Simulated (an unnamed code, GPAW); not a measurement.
# Ballistic transport through a Na chain with a C atom bridging one bond, from relaxation to T(E), part 3 of 4

How well does a Na chain with a C atom bridging one bond conduct once its atoms have relaxed, and how much do cheaper levels lose?

GPAW 26.7.0 and the unnamed code; unnamed-code plane waves; relaxation of the junction with the lead ends held (the session's first sound run).

So far, transmission at the Fermi level (one spin): step 3 (plane-wave reference (PBE)) 0.370. Also open channels of the lead at the Fermi level (one spin): step 3 1.

**4. Double-zeta polarised basis**

Localised orbitals split the wire into layers that couple to their neighbours alone, which is what the Green's function method needs; double zeta with polarisation is the usual level for numbers.

This step: GPAW LCAO, PAW setups; Landauer transmission from Green's functions with principal layers (ASE), zero bias (GPAW 26.7.0).

Contents of run.py:

```python
import json
import numpy as np
from ase import Atoms
from ase.transport.calculators import TransportCalculator
from gpaw import GPAW, FermiDirac
from gpaw.lcao.tools import get_lcao_hamiltonian
from scipy.linalg import eigh

# The junction with lead layers at both ends, along the third cell vector
device = Atoms(
    ['Na', 'Na', 'Na', 'Na', 'Na', 'Na', 'Na', 'C', 'Na', 'Na', 'Na', 'Na', 'Na', 'Na', 'Na'],
    positions=[
        [4.50000, 4.50000, 1.65000],
        [4.50000, 4.50000, 4.95000],
        [4.50000, 4.50000, 8.25000],
        [4.50000, 4.50000, 11.55000],
        [4.50000, 4.50000, 14.85000],
        [4.61608, 4.26900, 19.30049],
        [2.70801, 6.32319, 21.65210],
        [4.28545, 4.56253, 21.61407],
        [4.66027, 4.19111, 23.91638],
        [4.45279, 4.43734, 27.97091],
        [4.50000, 4.50000, 31.55000],
        [4.50000, 4.50000, 34.85000],
        [4.50000, 4.50000, 38.15000],
        [4.50000, 4.50000, 41.45000],
        [4.50000, 4.50000, 44.75000]],
    cell=[[9.0, 0.0, 0.0], [0.0, 9.0, 0.0], [0.0, 0.0, 46.4]],
    pbc=True)

# One principal layer of the lead: the first 4 atoms of the device
lead = Atoms(
    ['Na', 'Na', 'Na', 'Na'],
    positions=[
        [4.50000, 4.50000, 1.65000],
        [4.50000, 4.50000, 4.95000],
        [4.50000, 4.50000, 8.25000],
        [4.50000, 4.50000, 11.55000]],
    cell=[[9.0, 0.0, 0.0], [0.0, 9.0, 0.0], [0.0, 0.0, 13.2]],
    pbc=True)

settings = dict(mode='lcao', basis='dzp', xc='PBE', h=0.2,
                occupations=FermiDirac(0.1), maxiter=250,
                mixer=dict(beta=0.1, nmaxold=8, weight=100.0),
                convergence=dict(density=0.0001))
energies = np.arange(-2, 2 + 1e-9, 0.025)
eta = 0.0001
n1, n2 = 1, 1
# k and -k transmit alike, so half of the mesh across the current serves
mesh = [(i, j) for i in range(n1) for j in range(n2) if (i, j) <= (-i % n1, -j % n2)]
weights = np.array([1 if (i, j) == (-i % n1, -j % n2) else 2 for i, j in mesh]) / (n1 * n2)

# [... helper functions left out ...]
fermi_lead = ground_state(lead, (1, 1, 9), 'lead.txt')
fermi_device = ground_state(device, (1, 1, 2), 'device.txt')
# [... loop over the mesh left out, but for ...]
        # Shift the lead onto the potential of the device's first layer
        shift = ((H[:, 0, 0] - H0[:, 0, 0]) / S0[0, 0]).real.mean()
# [...]
kT = 8.617333e-5 * 300
bias = [0.1, 0.2, 0.5, 1.0, 1.5, 2.0]
# [... integrals and printing left out ...]
```

Command:

```sh
$ OMP_NUM_THREADS=1 OPENBLAS_NUM_THREADS=1 python run.py
```

Numbers of over 12 decimals in the logs are rounded to 6 here.

The program printed:

```text
basis functions: device 251, principal layer 68
Fermi level: lead -2.4844 eV, device -2.4215 eV; lead shifted by -0.0006 eV
largest coupling past the next layer 4.16e-12 eV, largest misfit of the first layer 0.038 eV
  E-E_F (eV)   T (one spin)  channels
    -2.000    1.1830e-10    0.0000
    -1.975    1.1801e-10    0.0000
    -1.950    1.1770e-10    0.0000
    -1.925    1.1740e-10    0.0000
    -1.900    1.1709e-10    0.0000
    -1.875    1.1677e-10    0.0000
    -1.850    1.1645e-10    0.0000
    -1.825    1.1613e-10    0.0000
    -1.800    1.1580e-10    0.0000
    -1.775    1.1547e-10    0.0000
    -1.750    1.1513e-10    0.0000
    -1.725    1.1478e-10    0.0000
    -1.700    1.1442e-10    0.0000
    -1.675    1.1406e-10    0.0000
    -1.650    1.1369e-10    0.0000
    -1.625    1.1332e-10    0.0000
[...]
1.825    2.0444e-02    3.0000
     1.850    2.5625e-02    3.0000
     1.875    3.1977e-02    3.0000
     1.900    3.9792e-02    3.0000
     1.925    4.9248e-02    3.0000
     1.950    6.0431e-02    3.0000
     1.975    7.3325e-02    3.0000
     2.000    8.7811e-02    3.0000
conductance at 300 K: 0.36928 G0 a cell; thermopower -8.125 uV/K
current from the zero-bias T(E) at 0.1 V: 2.8581 uA
current from the zero-bias T(E) at 0.2 V: 5.6828 uA
current from the zero-bias T(E) at 0.5 V: 14.198 uA
current from the zero-bias T(E) at 1.0 V: 30.885 uA
current from the zero-bias T(E) at 1.5 V: 55.603 uA
current from the zero-bias T(E) at 2.0 V: 75.166 uA
```

This step gave:

```yaml
conductance: 0.3693 G₀
thermopower: -8.125 μV/K
largest_coupling_past_the_next_principal_layer: 4.16e-12 eV
largest_misfit_of_the_first_principal_layer: 0.03785 eV
shift_that_aligns_the_lead: -6.10e-4 eV
basis_functions_of_the_junction: 251
basis_functions_of_a_principal_layer: 68
transmission_at_the_fermi_level_one_spin: 0.3675
```

One spin. Table of transmission, zone mean by energy, zero at the Fermi level:

| energy (eV) | transmission, zone mean |
| --- | --- |
| -2.000 | 1.2e-10 |
| -1.900 | 1.2e-10 |
| -1.800 | 1.2e-10 |
| -1.700 | 1.1e-10 |
| -1.600 | 1.1e-10 |
| -1.500 | 1.1e-10 |
| -1.400 | 1.1e-10 |
| -1.300 | 1.1e-10 |
| -1.200 | 1.0e-10 |
| -1.100 | 9.0e-11 |
| -1.000 | 5.3e-11 |
| -0.900 | 5.3e-10 |
| -0.825 | 0.172 |
| -0.800 | 0.0750 |
| -0.700 | 0.663 |
| -0.675 | 0.989 |
| -0.600 | 0.412 |
| -0.500 | 0.251 |
| -0.400 | 0.252 |
| -0.300 | 0.319 |
| -0.250 | 0.713 |
| -0.200 | 0.239 |
| -0.100 | 0.327 |
| 0.000 | 0.367 |
| 0.100 | 0.393 |
| 0.200 | 0.434 |
| 0.300 | 0.497 |
| 0.400 | 0.588 |
| 0.500 | 0.702 |
| 0.600 | 0.813 |
| 0.700 | 0.895 |
| 0.800 | 0.942 |
| 0.900 | 0.967 |
| 1.000 | 0.983 |
| 1.100 | 0.992 |
| 1.200 | 0.969 |
| 1.300 | 0.840 |
| 1.400 | 0.545 |
| 1.500 | 0.239 |
| 1.600 | 0.0792 |
| 1.700 | 0.0212 |
| 1.800 | 0.0159 |
| 1.900 | 0.0398 |
| 2.000 | 0.0878 |

Crossings of the lead's bands, unfolded to its shortest repeat. Table of open channels, zone mean by energy, zero at the Fermi level:

energy (eV), open channels, zone mean and a bar:
```
   -0.900       0.00 
   -0.800       1.00 ##########
   -0.700       1.00 ##########
   -0.600       1.00 ##########
   -0.500       1.00 ##########
   -0.400       1.00 ##########
   -0.300       1.00 ##########
   -0.200       1.00 ##########
   -0.100       1.00 ##########
    0.000       1.00 ##########
    0.100       1.00 ##########
    0.200       1.00 ##########
    0.300       1.00 ##########
    0.400       1.00 ##########
    0.500       1.00 ##########
    0.600       1.00 ##########
    0.700       1.00 ##########
    0.800       1.00 ##########
    0.900       1.00 ##########
    1.000       1.00 ##########
    1.100       1.00 ##########
    1.200       1.00 ##########
    1.300       1.00 ##########
    1.400       1.00 ##########
    1.500       1.00 ##########
    1.600       1.00 ##########
    1.700       1.00 ##########
    1.800       3.00 ##############################
    1.900       3.00 ##############################
    2.000       3.00 ##############################
```

Not self-consistent under bias; the bias window is split evenly. Current through one cell, from the zero-bias transmission against bias:

| bias (V) | current through one cell, from the zero-bias transmission (μA) |
| --- | --- |
| 0.100 | 2.86 |
| 0.200 | 5.68 |
| 0.500 | 14.2 |
| 1.000 | 30.9 |
| 1.500 | 55.6 |
| 2.000 | 75.2 |

Transmission of the three most open eigenchannels against energy, zero at the Fermi level:

| energy (eV) | channel 1 | channel 2 | channel 3 |
| --- | --- | --- | --- |
| -0.900 | 5.3e-10 | 1.2e-12 | 0 |
| -0.800 | 0.0750 | 1.7e-9 | 0 |
| -0.700 | 0.663 | 2.0e-12 | 0 |
| -0.600 | 0.412 | 4.2e-11 | 0 |
| -0.500 | 0.251 | 6.0e-11 | 0 |
| -0.400 | 0.252 | 6.7e-11 | 0 |
| -0.300 | 0.319 | 6.9e-11 | 0 |
| -0.200 | 0.239 | 7.4e-11 | 1.3e-12 |
| -0.100 | 0.327 | 7.2e-11 | 0 |
| 0.000 | 0.367 | 7.0e-11 | 0 |
| 0.100 | 0.393 | 6.9e-11 | 0 |
| 0.200 | 0.434 | 6.6e-11 | 0 |
| 0.300 | 0.497 | 6.4e-11 | 0 |
| 0.400 | 0.588 | 6.1e-11 | 0 |
| 0.500 | 0.702 | 5.9e-11 | 0 |
| 0.600 | 0.813 | 5.6e-11 | 0 |
| 0.700 | 0.895 | 5.2e-11 | 0 |
| 0.800 | 0.942 | 4.9e-11 | 0 |
| 0.900 | 0.967 | 4.6e-11 | 0 |
| 1.000 | 0.983 | 4.2e-11 | 0 |
| 1.100 | 0.992 | 3.9e-11 | 0 |
| 1.200 | 0.969 | 3.5e-11 | 0 |
| 1.300 | 0.840 | 3.1e-11 | 0 |
| 1.400 | 0.545 | 2.8e-11 | 0 |
| 1.500 | 0.239 | 2.4e-11 | 0 |
| 1.600 | 0.0792 | 2.1e-11 | 0 |
| 1.700 | 0.0212 | 1.7e-11 | 0 |
| 1.800 | 0.0155 | 2.1e-4 | 1.0e-4 |
| 1.900 | 0.0376 | 0.00127 | 9.2e-4 |
| 2.000 | 0.0828 | 0.00330 | 0.00170 |

At the Fermi level T is 0.367 against 0.370 in plane waves. Couplings past the next layer reach 4.2e-12 eV, small enough to drop; the matrix elements of the cell's first layer differ from the bulk lead's by up to 0.038 eV. That layer keeps its own values in the calculation, and only beyond it is the lead taken as perfect. The Fermi levels of lead and junction count from different zeros of potential, one for each periodic cell; with both set to zero, the small remaining shift is what aligns them. By hand: G = 0.3693 × 77.48 μS = 28.6 μS, a resistance of 34.9 kΩ; at 0.1 V a linear junction would pass 2.86 μA, and the integral over the bias window gives 2.86 μA. Mott's formula, S = -(π²/3)(k_B²T/e) d ln T/dE, has the prefactor 7.33 μV/K·eV at 300 K; T = 0.3585 at -0.025 eV and 0.3773 at 0.025 eV give a slope of 1.02 per eV and S = -7.51 μV/K, beside -8.12 μV/K from the thermal integral, which interpolates the same grid.

**5. Single-zeta polarised basis**

One radial function a shell plus polarisation makes the matrices smaller; the question is what that costs.

run.py, as its differences from that of step 4:

```diff
@@ -41,3 +41,3 @@
 
-settings = dict(mode='lcao', basis='dzp', xc='PBE', h=0.2,
+settings = dict(mode='lcao', basis='szp(dzp)', xc='PBE', h=0.2,
                 occupations=FermiDirac(0.1), maxiter=250,
```

The program printed:

```text
basis functions: device 149, principal layer 40
Fermi level: lead -2.5061 eV, device -2.4353 eV; lead shifted by -0.0001 eV
largest coupling past the next layer 4.06e-12 eV, largest misfit of the first layer 0.036 eV
  E-E_F (eV)   T (one spin)  channels
    -2.000    1.9718e-10    0.0000
    -1.975    1.9659e-10    0.0000
    -1.950    1.9599e-10    0.0000
[...]
1.975    7.4752e-02    3.0000
     2.000    9.2271e-02    3.0000
conductance at 300 K: 0.35799 G0 a cell; thermopower -6.432 uV/K
current from the zero-bias T(E) at 0.1 V: 2.7687 uA
current from the zero-bias T(E) at 0.2 V: 5.5081 uA
current from the zero-bias T(E) at 0.5 V: 13.489 uA
current from the zero-bias T(E) at 1.0 V: 28.357 uA
current from the zero-bias T(E) at 1.5 V: 50.687 uA
current from the zero-bias T(E) at 2.0 V: 70.018 uA
```

Numbers from this step:

- conductance: 0.3580 G₀
- thermopower: -6.432 μV/K
- largest coupling past the next principal layer: 4.06e-12 eV
- largest misfit of the first principal layer: 0.03626 eV
- shift that aligns the lead: -9.75e-5 eV
- basis functions of the junction: 149
- basis functions of a principal layer: 40
- transmission at the Fermi level (one spin): 0.3583

One spin. Transmission, zone mean against energy, zero at the Fermi level:

energy (eV), transmission, zone mean and a bar:
```
   -2.000      0.000 
   -1.800      0.000 
   -1.600      0.000 
   -1.400      0.000 
   -1.200      0.000 
   -1.000      0.000 
   -0.800      0.028 #
   -0.700      0.917 ############################
   -0.600      0.232 #######
   -0.400      0.203 ######
   -0.275      0.313 #########
   -0.200      0.268 ########
    0.000      0.358 ###########
    0.200      0.419 #############
    0.400      0.568 #################
    0.600      0.788 ########################
    0.800      0.923 ############################
    1.000      0.974 #############################
    1.150      0.995 ##############################
    1.200      0.989 ##############################
    1.400      0.593 ##################
    1.600      0.079 ##
    1.800      0.014 
    2.000      0.092 ###
```

The conductance, 0.358 G₀, lies 3.1 % below that of the dzp run.

**6. Minimal basis**

One function for each valence shell of the setup, as for a first survey of a large system.

run.py, as its differences from that of step 5:

```diff
@@ -41,3 +41,3 @@
 
-settings = dict(mode='lcao', basis='szp(dzp)', xc='PBE', h=0.2,
+settings = dict(mode='lcao', basis='sz(dzp)', xc='PBE', h=0.2,
                 occupations=FermiDirac(0.1), maxiter=250,
```

The program printed:

```text
basis functions: device 102, principal layer 28
Fermi level: lead -2.4845 eV, device -2.4149 eV; lead shifted by -0.0005 eV
largest coupling past the next layer 4.26e-12 eV, largest misfit of the first layer 0.050 eV
  E-E_F (eV)   T (one spin)  channels
    -2.000    2.0894e-14    0.0000
    -1.975    2.0733e-14    0.0000
    -1.950    2.0573e-14    0.0000
[...]
1.975    1.1114e-01    3.0000
     2.000    1.3612e-01    3.0000
conductance at 300 K: 0.35572 G0 a cell; thermopower -7.044 uV/K
current from the zero-bias T(E) at 0.1 V: 2.7515 uA
current from the zero-bias T(E) at 0.2 V: 5.4681 uA
current from the zero-bias T(E) at 0.5 V: 13.359 uA
current from the zero-bias T(E) at 1.0 V: 27.788 uA
current from the zero-bias T(E) at 1.5 V: 49.015 uA
current from the zero-bias T(E) at 2.0 V: 68.137 uA
```

This step gave:

- conductance: 0.3557 G₀
- thermopower: -7.044 μV/K
- largest coupling past the next principal layer: 4.26e-12 eV
- largest misfit of the first principal layer: 0.04983 eV
- shift that aligns the lead: -4.66e-4 eV
- basis functions of the junction: 102
- basis functions of a principal layer: 28
- transmission at the Fermi level (one spin): 0.3549

One spin. Table of transmission, zone mean by energy, zero at the Fermi level:

| energy (eV) | transmission, zone mean |
| --- | --- |
| -2.000 | 0 |
| -1.900 | 0 |
| -1.800 | 0 |
| -1.700 | 0 |
| -1.600 | 0 |
| -1.500 | 0 |
| -1.400 | 0 |
| -1.300 | 0 |
| -1.200 | 0 |
| -1.100 | 0 |
| -1.000 | 0 |
| -0.900 | 2.4e-12 |
| -0.800 | 0.0366 |
| -0.725 | 0.969 |
| -0.700 | 0.713 |
| -0.600 | 0.201 |
| -0.500 | 0.171 |
| -0.400 | 0.196 |
| -0.300 | 0.257 |
| -0.275 | 0.295 |
| -0.200 | 0.260 |
| -0.100 | 0.319 |
| 0.000 | 0.355 |
| 0.100 | 0.373 |
| 0.200 | 0.411 |
| 0.300 | 0.466 |
| 0.400 | 0.548 |
| 0.500 | 0.652 |
| 0.600 | 0.758 |
| 0.700 | 0.842 |
| 0.800 | 0.896 |
| 0.900 | 0.930 |
| 1.000 | 0.956 |
| 1.100 | 0.982 |
| 1.200 | 0.996 |
| 1.300 | 0.932 |
| 1.400 | 0.664 |
| 1.500 | 0.306 |
| 1.600 | 0.102 |
| 1.700 | 0.0289 |
| 1.800 | 0.0243 |
| 1.900 | 0.0571 |
| 2.000 | 0.136 |

The conductance, 0.356 G₀, lies 3.7 % below that of the dzp run.

**7. RPBE in the dzp basis: xc = "RPBE"**

Back in the dzp basis, the functional changes from PBE to RPBE, to set the spread between functionals beside that between bases.

run.py, as its differences from that of step 6:

```diff
@@ -41,3 +41,3 @@
 
-settings = dict(mode='lcao', basis='sz(dzp)', xc='PBE', h=0.2,
+settings = dict(mode='lcao', basis='dzp', xc='RPBE', h=0.2,
                 occupations=FermiDirac(0.1), maxiter=250,
```

The program printed:

```text
basis functions: device 251, principal layer 68
Fermi level: lead -2.4036 eV, device -2.3454 eV; lead shifted by -0.0003 eV
largest coupling past the next layer 2.11e-11 eV, largest misfit of the first layer 0.039 eV
  E-E_F (eV)   T (one spin)  [channel counts left out]
    -2.000    1.1506e-10
    -1.975    1.1473e-10
    -1.950    1.1439e-10
[...]
1.975    8.1157e-02
     2.000    9.5730e-02
conductance at 300 K: 0.38364 G0 a cell; thermopower -7.914 uV/K
current from the zero-bias T(E) at 0.1 V: 2.969 uA
current from the zero-bias T(E) at 0.2 V: 5.9078 uA
current from the zero-bias T(E) at 0.5 V: 14.795 uA
current from the zero-bias T(E) at 1.0 V: 32.644 uA
current from the zero-bias T(E) at 1.5 V: 58.376 uA
current from the zero-bias T(E) at 2.0 V: 78.223 uA
```

This step gave:

| Property | Result |
| --- | --- |
| conductance | 0.3836 G₀ |
| thermopower | -7.914 μV/K |
| largest coupling past the next principal layer | 2.11e-11 eV |
| largest misfit of the first principal layer | 0.03909 eV |
| shift that aligns the lead | -3.03e-4 eV |
| basis functions of the junction | 251 |
| basis functions of a principal layer | 68 |
| transmission at the Fermi level (one spin) | 0.3827 |

One spin. Table of transmission, zone mean by energy, zero at the Fermi level:

energy (eV), transmission, zone mean and a bar:
```
   -2.000      0.000 
   -1.900      0.000 
   -1.800      0.000 
   -1.700      0.000 
   -1.600      0.000 
   -1.500      0.000 
   -1.400      0.000 
   -1.300      0.000 
   -1.200      0.000 
   -1.100      0.000 
   -1.000      0.000 
   -0.900      0.000 
   -0.825      0.405 ############
   -0.800      0.084 ###
   -0.700      0.453 ##############
   -0.650      0.958 #############################
   -0.600      0.522 ################
   -0.500      0.286 #########
   -0.400      0.276 ########
   -0.300      0.345 ##########
   -0.250      0.739 ######################
   -0.200      0.245 #######
   -0.100      0.340 ##########
    0.000      0.383 ############
    0.100      0.411 ############
    0.200      0.457 ##############
    0.300      0.527 ################
    0.400      0.625 ###################
    0.500      0.740 ######################
    0.600      0.845 ##########################
    0.700      0.917 ############################
    0.800      0.956 #############################
    0.900      0.977 ##############################
    1.000      0.990 ##############################
    1.025      0.991 ##############################
    1.100      0.983 ##############################
    1.200      0.903 ###########################
    1.300      0.672 ####################
    1.400      0.355 ###########
    1.500      0.139 ####
    1.600      0.045 #
    1.700      0.012 
    1.800      0.020 #
    1.900      0.046 #
    2.000      0.096 ###
```

The conductance, 0.384 G₀, lies 3.9 % above that of the dzp run.

**8. The structure as built: geometry = "as built"**

The dzp basis with PBE on the structure as first built shows what the relaxation was worth.

run.py, as its differences from that of step 7:

```diff
@@ -17,7 +17,7 @@
         [4.50000, 4.50000, 14.85000],
-        [4.61608, 4.26900, 19.30049],
-        [2.70801, 6.32319, 21.65210],
-        [4.28545, 4.56253, 21.61407],
-        [4.66027, 4.19111, 23.91638],
-        [4.45279, 4.43734, 27.97091],
+        [4.50000, 4.50000, 18.15000],
+        [4.50000, 4.50000, 21.45000],
+        [5.73899, 4.50000, 23.20000],
+        [4.50000, 4.50000, 24.95000],
+        [4.50000, 4.50000, 28.25000],
         [4.50000, 4.50000, 31.55000],
@@ -41,3 +41,3 @@
 
-settings = dict(mode='lcao', basis='dzp', xc='RPBE', h=0.2,
+settings = dict(mode='lcao', basis='dzp', xc='PBE', h=0.2,
                 occupations=FermiDirac(0.1), maxiter=250,
```

The program printed:

```text
basis functions: device 251, principal layer 68
Fermi level: lead -2.4844 eV, device -2.5392 eV; lead shifted by 0.0001 eV
largest coupling past the next layer 4.16e-12 eV, largest misfit of the first layer 0.009 eV
  E-E_F (eV)   T (one spin)  channels
    -2.000    5.4721e-10    0.0000
    -1.975    5.4619e-10    0.0000
    -1.950    5.4514e-10    0.0000
[...]
1.975    2.7679e-01    3.0000
     2.000    2.6058e-01    3.0000
conductance at 300 K: 0.080769 G0 a cell; thermopower -24.83 uV/K
current from the zero-bias T(E) at 0.1 V: 0.7412 uA
current from the zero-bias T(E) at 0.2 V: 2.1948 uA
current from the zero-bias T(E) at 0.5 V: 13 uA
current from the zero-bias T(E) at 1.0 V: 34.527 uA
current from the zero-bias T(E) at 1.5 V: 47.531 uA
current from the zero-bias T(E) at 2.0 V: 54.826 uA
```

This step gave:

* conductance: 0.08077 G₀
* largest coupling past the next principal layer: 4.16e-12 eV
* largest misfit of the first principal layer: 0.008545 eV
* shift that aligns the lead: 1.39e-4 eV
* transmission at the Fermi level (one spin): 0.05013

One spin. Transmission, zone mean against energy, zero at the Fermi level:

energy (eV), transmission, zone mean and a bar:
```
   -2.000      0.000 
   -1.800      0.000 
   -1.600      0.000 
   -1.400      0.000 
   -1.200      0.000 
   -1.000      0.000 
   -0.825      0.622 ####################
   -0.800      0.261 ########
   -0.600      0.435 ##############
   -0.400      0.874 ############################
   -0.275      0.940 ##############################
   -0.200      0.880 ############################
    0.000      0.050 ##
    0.200      0.250 ########
    0.400      0.255 ########
    0.600      0.261 ########
    0.800      0.277 #########
    1.000      0.299 ##########
    1.200      0.329 ##########
    1.400      0.360 ###########
    1.600      0.376 ############
    1.800      0.341 ###########
    2.000      0.261 ########
```

The conductance, 0.0808 G₀, lies 78 % below that of the dzp run.

**9. All levels side by side**

Times are wall times on the hardware named with each run. The runs compared:

| no. | run | conductance (G₀) | time | memory (GiB) |
| --- | --- | --- | --- | --- |
| 1 | pw PBE | 0.3695 | 89 s | 3.3 |
| 2 | dzp | 0.3693 | – | – |
| 3 | szp | 0.3580 | – | – |
| 4 | sz | 0.3557 | – | – |
| 5 | dzp RPBE | 0.3836 | – | – |
| 6 | asbuilt | 0.08077 | – | – |

(Continued in part 4 of 4.)

[Logs are printed without paths, hosts, clocks, repeated set-up lines and the standing remarks that a program may print on its own settings, such as how far it seeks lower states.]

[Hosts, paths, dates, database ids (printed as entryN), source tags and the programs' standing remarks are cut or masked in the printed files.]
